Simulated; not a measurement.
# CH2 on Zr(0001), bridge start, 2x2 cell: photoemission fingerprints, part 2 of 4

Wanted: core-level shifts and unfolded surface bands for CH2 on Zr(0001), bridge start, 2x2 cell.

DFT, PBE, plane-wave PAW, default files, scalar-relativistic.

So far, work function, upper face (eV): step 2 (the clean face) 4.16.

## 3. Relaxing the atoms

System of this step: Zr16H2C. The cell holds 19 atoms: 2 H, 1 C and 16 Zr. Its edges and angles: a = 6.460 Å, b = 6.460 Å, c = 24.825 Å, α = 90.0°, β = 90.0°, γ = 60.0°. It derives from Zr. How the cell was made: adsorbate; added: CH2; site: bridge; coverage 0.25 monolayer; cell: 2x2; on one face. Regions: ad, 3 atoms (2 H and 1 C); L1, 4 atoms (4 Zr); L2, 4 atoms (4 Zr); L3, 4 atoms (4 Zr); rest, 4 atoms (4 Zr). Vacuum lies along c.

Levels and vacuum steps follow bond lengths, so the atoms are relaxed first. 8 atoms are held to stand for the bulk. A dipole correction cancels the field between unlike faces.

Input file input.yaml:

```yaml
crystal:
  lattice:
    - [6.46, 0.0, 0.0]
    - [3.23, 5.5945241084, 0.0]
    - [0.0, 0.0, 24.825]
  atoms:
    - { symbol: H, position: [0.390115634, 0.0, 0.697885196] }
    - { symbol: H, position: [0.111939567, 0.0, 0.697885196] }
    - { symbol: C, position: [0.252236908, 0.0, 0.672910373] }
    - { symbol: Zr, position: [0.0, 0.0, 0.614501511] }
    - { symbol: Zr, position: [0.5, 0.0, 0.614501511] }
    - { symbol: Zr, position: [0.0, 0.5, 0.614501511] }
    - { symbol: Zr, position: [0.5, 0.5, 0.614501511] }
    - { symbol: Zr, position: [0.833333333, 0.333333333, 0.510372608] }
    - { symbol: Zr, position: [0.333333333, 0.333333333, 0.510372608] }
    - { symbol: Zr, position: [0.833333333, 0.833333333, 0.510372608] }
    - { symbol: Zr, position: [0.333333333, 0.833333333, 0.510372608] }
    - { symbol: Zr, position: [0.0, 0.0, 0.406243706] }
    - { symbol: Zr, position: [0.5, 0.0, 0.406243706] }
    - { symbol: Zr, position: [0.0, 0.5, 0.406243706] }
    - { symbol: Zr, position: [0.5, 0.5, 0.406243706] }
    - { symbol: Zr, position: [0.833333333, 0.333333333, 0.302114804] }
    - { symbol: Zr, position: [0.333333333, 0.333333333, 0.302114804] }
    - { symbol: Zr, position: [0.833333333, 0.833333333, 0.302114804] }
    - { symbol: Zr, position: [0.333333333, 0.833333333, 0.302114804] }
kpoints:
  mp_grid: { grid: [6, 6, 1] }
scf:
  occupations: { method: fermi_dirac, width: 0.05 }
  n_extra_bands: 15
hamiltonian:
  xc: pbe
  pseudopotentials: { kind: paw }
output:
  forces: true
  write_potential: true
  volumetric_format: []
efield:
  axis: 3
  dipole_correction: true
relax:
  f_tol: 0.03
  max_steps: 45
  constraints: [{ sites: [11, 12, 13, 14, 15, 16, 17, 18] }]
```

On the command line:

```bash
$ dft run input.yaml --threads 8 --pin off --max-ram 20480MiB --backend cpu --events-out ev --progress --plain --runs-dir out
```

Numbers of over 12 decimals in the logs are rounded to 6 here.

Output:

```text
[...]
Crystal: 19 atoms, lattice volume = 897.191 Å³
Basis set: ecut = 420 eV, 17531 PW (Γ), exchange–correlation on 90×90×360 points (8 copies of the dense FFT grid, shifted against one another)
Bands: 114, of which v1, the nominal top of the filled ones, is band 99 counted from 1 (98 counted from 0)
Symmetry: 1 space group operations
[...]
k-points: 20 of 36 (time reversal used)
[...]
SCF iter   1: F=—  HF=-67217.629497 eV  |F-HF|=—  |Δ(HF+E_count)|=         —  Δρ=5.08e-3  dr2=4.20e0  ethr=1.77e-3  p=0.161 e·Å  D=3.26e-2 V/Å  ΔV_dip=-0.81 eV  dr2_dipole=2.44e0  V_vac-E_F(+/−)=3.38/4.19 eV  ⟨swp⟩=8.3  Hψ=10315  notcnv=0
[...]
SCF iter   6: F=-67217.575323 eV  HF=-67217.575328 eV  |F-HF|=4.96e-6  |Δ(HF+E_count)|=   8.29e-6  Δρ=1.82e-5  dr2=9.42e-6  ethr=1.14e-8  p=0.105 e·Å  D=2.11e-2 V/Å  ΔV_dip=-0.52 eV  dr2_dipole=2.63e-7  V_vac-E_F(+/−)=3.66/4.18 eV  ⟨swp⟩=14.4  Hψ=24356  notcnv=0
[...]
SCF 1 converged in 6 iterations: F = -67217.575323 eV  dr2 = 9.42e-6
[...]
relax step   1: F+E_penalty+E_count = -67217.57532309 eV  Δ(F+E_penalty+E_count) = +0.000e0 eV  max|allowed force component| = 9.776e-1 eV/Å  Δτ_max = 0.0000 Å  (6 SCF iters, dr2 threshold 2.25e-5 eV, accepted)
[...]
SCF iter   1: F=—  HF=-67218.094508 eV  |F-HF|=—  |Δ(HF+E_count)|=         —  Δρ=7.82e-3  dr2=7.21e0  ethr=3.10e-3  p=0.105 e·Å  D=2.11e-2 V/Å  ΔV_dip=-0.52 eV  dr2_dipole=1.43e0  V_vac-E_F(+/−)=3.67/4.19 eV  ⟨swp⟩=4.3  Hψ=4765  notcnv=0
[...]
SCF iter   6: F=-67217.683526 eV  HF=-67217.683540 eV  |F-HF|=1.34e-5  |Δ(HF+E_count)|=   1.92e-5  Δρ=3.81e-5  dr2=2.83e-5  ethr=3.02e-8  p=0.100 e·Å  D=2.02e-2 V/Å  ΔV_dip=-0.50 eV  dr2_dipole=4.25e-6  V_vac-E_F(+/−)=3.66/4.16 eV  ⟨swp⟩=12.2  Hψ=23924  notcnv=0
[...]
SCF 2 converged in 6 iterations: F = -67217.683526 eV  dr2 = 2.83e-5
[...]
relax step   2: F+E_penalty+E_count = -67217.68352623 eV  Δ(F+E_penalty+E_count) = -1.082e-1 eV  max|allowed force component| = 6.963e-1 eV/Å  Δτ_max = 0.1508 Å  (6 SCF iters, dr2 threshold 5.97e-5 eV, accepted)
[...]
SCF iter   6: F=-67217.785677 eV  HF=-67217.785680 eV  |F-HF|=3.28e-6  |Δ(HF+E_count)|=   4.81e-6  Δρ=1.48e-5  dr2=5.90e-6  ethr=1.53e-8  p=0.104 e·Å  D=2.09e-2 V/Å  ΔV_dip=-0.52 eV  dr2_dipole=6.60e-7  V_vac-E_F(+/−)=3.65/4.17 eV  ⟨swp⟩=13.7  Hψ=24701  notcnv=0
[...]
SCF 3 converged in 6 iterations: F = -67217.785677 eV  dr2 = 5.90e-6
[...]
relax step   3: F+E_penalty+E_count = -67217.78567671 eV  Δ(F+E_penalty+E_count) = -1.022e-1 eV  max|allowed force component| = 2.813e-1 eV/Å  Δτ_max = 0.0943 Å  (6 SCF iters, dr2 threshold 3.03e-5 eV, accepted)
[... from here on, the SCF cycles and remarks between the steps are left out ...]
relax step   4: F+E_penalty+E_count = -67217.79076206 eV  Δ(F+E_penalty+E_count) = -5.085e-3 eV  max|allowed force component| = 5.935e-2 eV/Å  Δτ_max = 0.0361 Å  (5 SCF iters, dr2 threshold 1.29e-5 eV, accepted)
relax step   5: F+E_penalty+E_count = -67217.79223340 eV  Δ(F+E_penalty+E_count) = -1.471e-3 eV  max|allowed force component| = 8.090e-2 eV/Å  Δτ_max = 0.0256 Å  (7 SCF iters, accepted)
relax step   6: F+E_penalty+E_count = -67217.79328635 eV  Δ(F+E_penalty+E_count) = -1.053e-3 eV  max|allowed force component| = 7.986e-2 eV/Å  Δτ_max = 0.0345 Å  (7 SCF iters, accepted)
relax step   7: F+E_penalty+E_count = -67217.79763982 eV  Δ(F+E_penalty+E_count) = -4.353e-3 eV  max|allowed force component| = 1.112e-1 eV/Å  Δτ_max = 0.1955 Å  (7 SCF iters, dr2 threshold 6.22e-6 eV, accepted)
relax step   8: F+E_penalty+E_count = -67217.80079920 eV  Δ(F+E_penalty+E_count) = -3.159e-3 eV  max|allowed force component| = 2.372e-1 eV/Å  Δτ_max = 0.1410 Å  (5 SCF iters, dr2 threshold 1.21e-5 eV, accepted)
relax step   9: F+E_penalty+E_count = -67217.79228812 eV  Δ(F+E_penalty+E_count) = +8.511e-3 eV  max|allowed force component| = 2.341e-1 eV/Å  Δτ_max = 0.0935 Å  (5 SCF iters, dr2 threshold 5.63e-5 eV, rejected (line search))
relax step  10: F+E_penalty+E_count = -67217.80944773 eV  Δ(F+E_penalty+E_count) = -8.649e-3 eV  max|allowed force component| = 1.122e-1 eV/Å  Δτ_max = 0.0468 Å  (8 SCF iters, accepted)
relax step  11: F+E_penalty+E_count = -67217.81554473 eV  Δ(F+E_penalty+E_count) = -6.097e-3 eV  max|allowed force component| = 4.648e-2 eV/Å  Δτ_max = 0.0981 Å  (7 SCF iters, dr2 threshold 2.81e-6 eV, accepted)
relax step  12: F+E_penalty+E_count = -67217.81750401 eV  Δ(F+E_penalty+E_count) = -1.959e-3 eV  max|allowed force component| = 9.860e-2 eV/Å  Δτ_max = 0.1446 Å  (8 SCF iters, accepted)
relax step  13: F+E_penalty+E_count = -67217.81890305 eV  Δ(F+E_penalty+E_count) = -1.399e-3 eV  max|allowed force component| = 5.628e-2 eV/Å  Δτ_max = 0.0205 Å  (6 SCF iters, dr2 threshold 1.67e-6 eV, accepted)
relax step  14: F+E_penalty+E_count = -67217.81968534 eV  Δ(F+E_penalty+E_count) = -7.823e-4 eV  max|allowed force component| = 3.463e-2 eV/Å  Δτ_max = 0.0144 Å  (6 SCF iters, dr2 threshold 1.03e-6 eV, accepted)
SCF iter   1: F=—  HF=-67217.820869 eV  |F-HF|=—  |Δ(HF+E_count)|=         —  Δρ=3.72e-4  dr2=5.59e-3  ethr=2.22e-5  p=0.109 e·Å  D=2.20e-2 V/Å  ΔV_dip=-0.55 eV  dr2_dipole=1.30e-3  V_vac-E_F(+/−)=3.63/4.18 eV  ⟨swp⟩=2.0  Hψ=3800  notcnv=0
[...]
SCF iter   6: F=-67217.819832 eV  HF=-67217.819832 eV  |F-HF|=1.75e-8  |Δ(HF+E_count)|=   2.13e-7  Δρ=1.50e-6  dr2=4.05e-8  ethr=5.05e-11  p=0.109 e·Å  D=2.20e-2 V/Å  ΔV_dip=-0.55 eV  dr2_dipole=1.26e-9  V_vac-E_F(+/−)=3.63/4.18 eV  ⟨swp⟩=11.2  Hψ=18004  notcnv=0
[...]
SCF 15 converged in 6 iterations: F = -67217.819832 eV  dr2 = 4.05e-8
relax step  15: F+E_penalty+E_count = -67217.81983192 eV  Δ(F+E_penalty+E_count) = -1.466e-4 eV  max|allowed force component| = 1.484e-2 eV/Å  Δτ_max = 0.0123 Å  (6 SCF iters, accepted)
NSCF: frozen V_eff on 20 k-points
[...]
SCF converged after 6 iterations
Free energy (F): -67217.819832 eV
[...]
Internal energy: -67217.619029 eV  (E = F + TS)
E sigma→0 (E₀):  -67217.719430 eV
Entropy (-TS):   -0.200803 eV (-10.569 meV/atom)
Fermi energy:    3.787436 eV
Dipole field:    D = 0.022008 V/Å  (p = 0.109121 e·Å, saw-weighted, corrected)
Work function:   Φ+ = 3.6337 eV   Φ− = 4.1798 eV
[...]
--- Forces (eV/Å), atoms counted from 1 ---
  atom   1  H      0.00016757    -0.00290841     0.00142166
  atom   2  H      0.00044608    -0.00325119     0.00138635
  atom   3  C     -0.00077408    -0.00135534     0.00956073
  atom   4  Zr    -0.01185716     0.00251852    -0.00852009
  atom   5  Zr     0.00820636     0.01148983    -0.00761645
  atom   6  Zr     0.00080270    -0.01021814     0.00495053
  atom   7  Zr     0.00305432     0.01484147    -0.00258089
  atom   8  Zr     0.00146589    -0.00269658    -0.00052378
  atom   9  Zr    -0.00255897    -0.00554826    -0.00164019
  atom  10  Zr     0.00138571    -0.00296166     0.00851846
  atom  11  Zr    -0.00029149    -0.00172261    -0.00303688
  atom  12  Zr     0.00421790     0.03062846    -0.50439764
  atom  13  Zr    -0.00373132     0.03035213    -0.50427956
  atom  14  Zr     0.00004949    -0.06892866    -0.67699902
  atom  15  Zr    -0.00029610    -0.03886630    -0.49676610
  atom  16  Zr     0.02916063     0.03266175     0.54687148
  atom  17  Zr    -0.02910474     0.03303845     0.54686004
  atom  18  Zr    -0.00018536    -0.02943471     0.52959062
  atom  19  Zr    -0.00014894     0.01238189     0.55717836
  max |Σ_I F_I| component: 2.24e-5 eV/Å
--- Band table (eV; the first three rows and the last of 20) ---
  k-point 0: bands = [... 95 lower, 3.9993, 4.0686, 4.1664, 4.3224, 4.4740, 4.4800, 4.5721, 4.5979, ... 11 higher]
  k-point 1: bands = [... 95 lower, 3.9291, 3.9926, 4.0697, 4.1317, 4.2310, 4.3275, 4.3329, 4.4132, ... 11 higher]
  k-point 2: bands = [... 95 lower, 3.6588, 3.6917, 3.7551, 3.8495, 3.8789, 3.8926, 3.9853, 4.0500, ... 11 higher]
  k-point 19: bands = [... 95 lower, 3.3378, 3.4720, 3.4914, 3.5524, 3.6270, 3.7260, 3.7516, 3.8680, ... 11 higher]
--- Relaxed structure (15 steps of the walk, 14 accepted, 0 SCFs on fresh bases) ---
  F+E_penalty+E_count = -67217.81983192 eV   max|allowed force component| = 1.484e-2 eV/Å
  atoms:
    - { symbol: H, position: [0.446696, -0.121508, 0.703881] }
    - { symbol: H, position: [0.174371, -0.120790, 0.703872] }
    - { symbol: C, position: [0.309483, -0.118998, 0.676200] }
    - { symbol: Zr, position: [0.00826059, -0.00376732, 0.616938] }
    - { symbol: Zr, position: [0.495880, -0.00415132, 0.616925] }
    - { symbol: Zr, position: [-0.00128386, 0.502511, 0.606859] }
    - { symbol: Zr, position: [0.494237, 0.511105, 0.615525] }
    - { symbol: Zr, position: [0.825777, 0.337371, 0.512995] }
    - { symbol: Zr, position: [0.336779, 0.337272, 0.512997] }
    - { symbol: Zr, position: [0.827196, 0.845652, 0.512756] }
    - { symbol: Zr, position: [0.329760, 0.840424, 0.514853] }
    - { symbol: Zr, position: [0.0, 0.0, 0.406243706] }
    - { symbol: Zr, position: [0.500000, 0.0, 0.406243706] }
    - { symbol: Zr, position: [0.0, 0.500000, 0.406243706] }
    - { symbol: Zr, position: [0.500000, 0.500000, 0.406243706] }
    - { symbol: Zr, position: [0.833333333, 0.333333, 0.302114804] }
    - { symbol: Zr, position: [0.333333333, 0.333333, 0.302114804] }
    - { symbol: Zr, position: [0.833333333, 0.833333, 0.302114804] }
    - { symbol: Zr, position: [0.333333333, 0.833333, 0.302114804] }
```

It took 5.6 min on 8 threads of Intel Xeon Platinum 8259CL at 2.50GHz (Skylake/Cascade Lake), shared host; peak memory 4.4 GiB.

The steps of the relaxation:

```tsv
step	energy less that of the first step (eV)	largest force component (eV/Å)
1	0.0000	0.9776
2	-0.1082	0.6963
3	-0.2104	0.2813
4	-0.2154	0.0594
5	-0.2169	0.0809
6	-0.2180	0.0799
7	-0.2223	0.1112
8	-0.2255	0.2372
9	-0.2170	0.2341
10	-0.2341	0.1122
11	-0.2402	0.0465
12	-0.2422	0.0986
13	-0.2436	0.0563
14	-0.2444	0.0346
15	-0.2445	0.0148
```

Relaxation step 9 was tried and not accepted.

The atoms that moved most (Å):

```tsv
atom	dx	dy	dz	length
H1	-0.027	-0.680	0.149	0.696
H2	0.013	-0.676	0.149	0.692
C3	-0.015	-0.666	0.082	0.671
Zr6	0.000	0.014	-0.190	0.190
Zr11	0.000	0.040	0.111	0.118
Zr10	0.000	0.069	0.059	0.091
Zr8	-0.036	0.023	0.065	0.078
Zr9	0.035	0.022	0.065	0.077
```

Numbers from this step:

```
free energy               : -67217.8198 eV
energy at zero smearing   : -67217.7194 eV
smearing term TS          : 0.2008 eV
Fermi energy              : 3.787 eV
symmetry operations       : 1
work function, upper face : 3.634 eV
work function, lower face : 4.179 eV
```

The relaxation ends 13 meV an atom lower, with a largest force component of 0.015 eV/Å on the free atoms. Between step 2 and this run (19 atoms) the value for the work function, upper face moves from 4.16 eV to 3.63 eV (-13 %).

(Continued in part 3 of 4.)

[Logs are printed without paths, hosts, clocks, repeated set-up lines and the standing remarks that a program may print on its own settings, such as how far it seeks lower states.]

[Hosts, paths, dates, database ids (printed as entryN), source tags and the programs' standing remarks are cut or masked in the printed files.]

[Maps of the electrostatic potential energy from the program leave out the sawtooth potential of an applied field or a dipole correction, so their vacuum need not be flat; work functions include it.]
